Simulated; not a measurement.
# Vacuum decay of the filled states of Ag(221) and the change of tunnelling current per ångström

A tunnelling microscope holds its height by the steep dependence of current on distance. For the filled states of Ag(221), a stepped surface with narrow (111) terraces, we ask how steep that dependence is at a sample bias of −1 V. The answer sets how a current error translates into a height error, and what barrier height an experimenter would read from a current–distance curve.

## One state in the vacuum

Energies E are counted from the Fermi level, so the vacuum level lies at the work function φ. We take the potential outside the metal to be flat at that level. A state with wavevector k parallel to the surface has the form exp(ik·r) g(z), and the Schrödinger equation leaves

g″(z) = (κ² + k²) g(z), with ħ²κ²/2m₀ = φ − E.

The solution that vanishes far away is g ∝ exp(−√(κ² + k²) z), and its density falls as exp(−2√(κ² + k²) z).

In the Tersoff–Hamann picture the tip is an s-like orbital with a constant density of states. The current is then proportional to the sample's density at the tip's centre, summed over the states in the bias window. This window runs from U = eV, here −1 eV, up to zero.

## The energy that the tip sees

Take k = 0 first. From κ² = (φ − E)/(ħ²/2m₀) we have

dκ/dE = −1/[2κ(ħ²/2m₀)].

Linearising κ(E) about the Fermi level, where κ = κ_F, turns the factor exp(−2κz) into a constant times exp(E/E₀), with

E₀ = (ħ²/2m₀) κ_F/z.

States higher in the window reach farther. If the density of states at the surface is flat across the window, the mean energy at height z is

⟨E⟩ = ∫ E exp(E/E₀) dE / ∫ exp(E/E₀) dE, both from U to 0.

The denominator is E₀[1 − exp(U/E₀)]. Integration by parts gives the numerator as −E₀²[1 − exp(U/E₀)] − E₀U exp(U/E₀). The ratio rearranges to

⟨E⟩ = U − E₀ + U/[exp(U/E₀) − 1].

The logarithmic slope of the summed density is twice the weighted mean of κ(E), which we replace by κ at ⟨E⟩.

## The sum over parallel momenta

Now let all k contribute with equal weight at z = 0. With s = √(κ² + k²), so that k dk = s ds,

∫ d²k/(2π)² exp(−2sz) = (1/2π) ∫ s exp(−2sz) ds, from s = κ to ∞,

= [κ/(4πz)] exp(−2κz) [1 + 1/(2κz)].

For 2κz ≫ 1 the last bracket is dropped. The logarithmic slope is then 2κ + 1/z, and half of it is the apparent decay constant:

κ_app = κ + 1/(2z).

The dropped bracket would add 1/[2z(2κz + 1)].

For small k the root is κ + k²/2κ, so the states are weighted by exp(−k²z/κ). The mean square of k is therefore κ/z.

## The numbers for Ag(221)

| quantity | symbol | value | unit | origin |
| --- | --- | --- | --- | --- |
| work function of the upper face | φ | 4.391 | eV | computed [1] |
| sample bias: states between the Fermi level and eV count | V | −1 | V | chosen condition |
| middle of the range of heights, 3 to 5 Å over the top atoms, in which the decay is read | z | 4 | Å | chosen condition |
| computed decay constant: half the slope of ln(density) between 3 and 5 Å | κ_ref | 1.164 | 1/Å | computed [1] |
| mean energy of the window weighted by the computed local density of states in the vacuum (over Åg (atom 13)) | ⟨E⟩_LDOS | −0.44 | eV | computed [1] |

[1] Computed: unnamed code, plane-wave DFT, PBEsol, built-in PAW; Tersoff-Hamann images.

Constants: ħ^2/2m_0 = 3.81 eV Å².

The decay constant at the Fermi level is

κ_F = √(φ/(ħ²/2m₀)) = √(4.391 eV / 3.81 eV Å²) = 1.074 Å⁻¹.

The energy scale of the weighting at 4 Å is

E₀ = 3.81 eV Å² × 1.074 Å⁻¹ / 4 Å = 1.023 eV.

For the mean energy, U/E₀ = −0.9775 and exp(U/E₀) = 0.3762, so

⟨E⟩ = −1 − 1.023 + (−1)/(0.3762 − 1) = −2.023 + 1/0.6238 = −0.420 eV.

This lies above the middle of the window, as it must. At this energy and zero parallel momentum

κ = √[(4.391 + 0.420)/3.81] = 1.124 Å⁻¹.

The sum over parallel momenta raises it to

κ_app = 1.124 + 1/(2 × 4) = 1.249 Å⁻¹.

For a withdrawal of one ångström the current falls by the factor

f = exp(2 × 1.249 Å⁻¹ × 1 Å) = 12.2,

and one decade of current takes

d₁₀ = ln 10/(2 × 1.249 Å⁻¹) = 0.922 Å.

## The decay in the fuller calculation

The reference is a density-functional calculation of the same surface with the PBEsol functional. It gives the density of the window, averaged over planes parallel to the surface.

Computed planar mean of the density of the window (computed: unnamed code, plane-wave DFT, PBEsol, built-in PAW; Tersoff-Hamann images):

| height over the top atom (Å) | density (e/Å³) |
| --- | --- |
| 3.000 | 1.124×10⁻⁴ |
| 3.500 | 3.591×10⁻⁵ |
| 4.000 | 1.127×10⁻⁵ |
| 4.500 | 3.492×10⁻⁶ |
| 5.000 | 1.073×10⁻⁶ |

Half the slope of the logarithm between 3 and 5 Å is κ_ref = 1.164 Å⁻¹; the two end points of the table alone reproduce it to about 0.001 Å⁻¹. Read as a simple barrier, this slope means

φ_app = 3.81 × 1.164² = 5.16 eV.

This exceeds the work function, because the tunnelling electrons start below the Fermi level and their parallel momentum steepens the decay.

To see what parallel momentum could add, we use the mean energy of the computed density in the vacuum, −0.44 eV:

κ_LDOS = √[(4.391 + 0.44)/3.81] = 1.126 Å⁻¹.

If the barrier were flat, the rest of the slope would require

k∥,eff = √(1.164² − 1.126²) = 0.29 Å⁻¹.

| quantity | this estimate | held against | unit | estimate less reference |
| --- | --- | --- | --- | --- |
| decay constant, zero parallel momentum | 1.124 | 1.164 (a) | 1/Å | −0.040 (−3.4 %) |
| decay constant with the sum over parallel momenta | 1.249 | 1.164 (a) | 1/Å | +0.085 (+7.3 %) |
| fall of the current for one ångström | 12.2 | 10.3 (a) | – | +1.90 (+18.4 %) |

(a) Full calculation, as in [1].

## What the miss says about this surface

The computed decay lies between the two estimates. The mean energy is not the cause of the miss: the flat density of states gives nearly the same value as the calculation. Only the mean is confirmed, however, since the computed spectrum in the vacuum is uneven and does not follow a smooth exponential.

The excess of 0.085 Å⁻¹ therefore comes from the momentum sum or from the flat barrier. Moving the origin of z by an ångström, which is its real uncertainty, changes 1/(2z) by only about 0.03 Å⁻¹. On this surface the top atoms are step edges and the mean surface lies lower, so a shift in the helpful direction is plausible, but it is too small. The dropped bracket would add about 0.01 Å⁻¹ and worsen the miss.

The table shows that the barrier is not flat. In a flat potential the density is a sum of decaying exponentials with positive weights. The fast ones die out first, so the logarithmic slope can only become gentler with height. The computed density does the opposite: it falls by a factor of about 3.1 over the first half ångström and by about 3.3 over the last. The potential must still be rising towards the vacuum level, as expected from the exchange–correlation tail of the metal's electron density.

The steepening amounts to about 0.04 Å⁻¹ in the decay constant. Since κ changes by about 0.12 Å⁻¹ per electronvolt, the potential must rise by at least roughly 0.3 eV over this range. A mean lowering of about 0.7 eV would account for the whole excess. Whether the tail is that deep remains open, and the run warned that its exchange–correlation potential is rough where the density is thin.

This changes the reading of k∥,eff. Equal weights imply a typical parallel wavevector of about 0.5 Å⁻¹, and the smaller value found above would suggest that states near the centre of the surface zone carry the tail. Such a preference is possible, but a lowered barrier hides part of the momentum contribution, so 0.29 Å⁻¹ is too low. The close agreement of the zero-momentum estimate likewise owes something to cancellation: it omits both the parallel momentum, which steepens the decay, and the potential tail, which softens it.

For this surface, then, the calculation gives a decay constant of 1.164 Å⁻¹ and a tenfold fall of the current per ångström (10.3), where the simple model gives 12.2. With the computed decay, a current error of a tenth means a height error of roughly 0.04 Å. These results hold for a tip centre 3 to 5 Å above the top atoms and for a tip that leaves the barrier undisturbed. With a real tip the barrier depends on the mean of the two work functions. The image force, absent from a semilocal potential, lowers it. The bias also tilts it, lowering its mean by about half an electronvolt for these electrons, which alone would reduce the current factor by roughly a tenth.

Measured cost of this study's runs, whether or not they are used above (PBEsol, Ag, 14 atoms, cutoff 420 eV), all on 8 threads of Arm Neoverse N1, shared host:

| run | k-mesh | wall time |
| --- | --- | --- |
| relaxation of atoms | 10×4×1 | 3.7 min |
| SCF and DOS | 20×8×1 | 4.7 min |
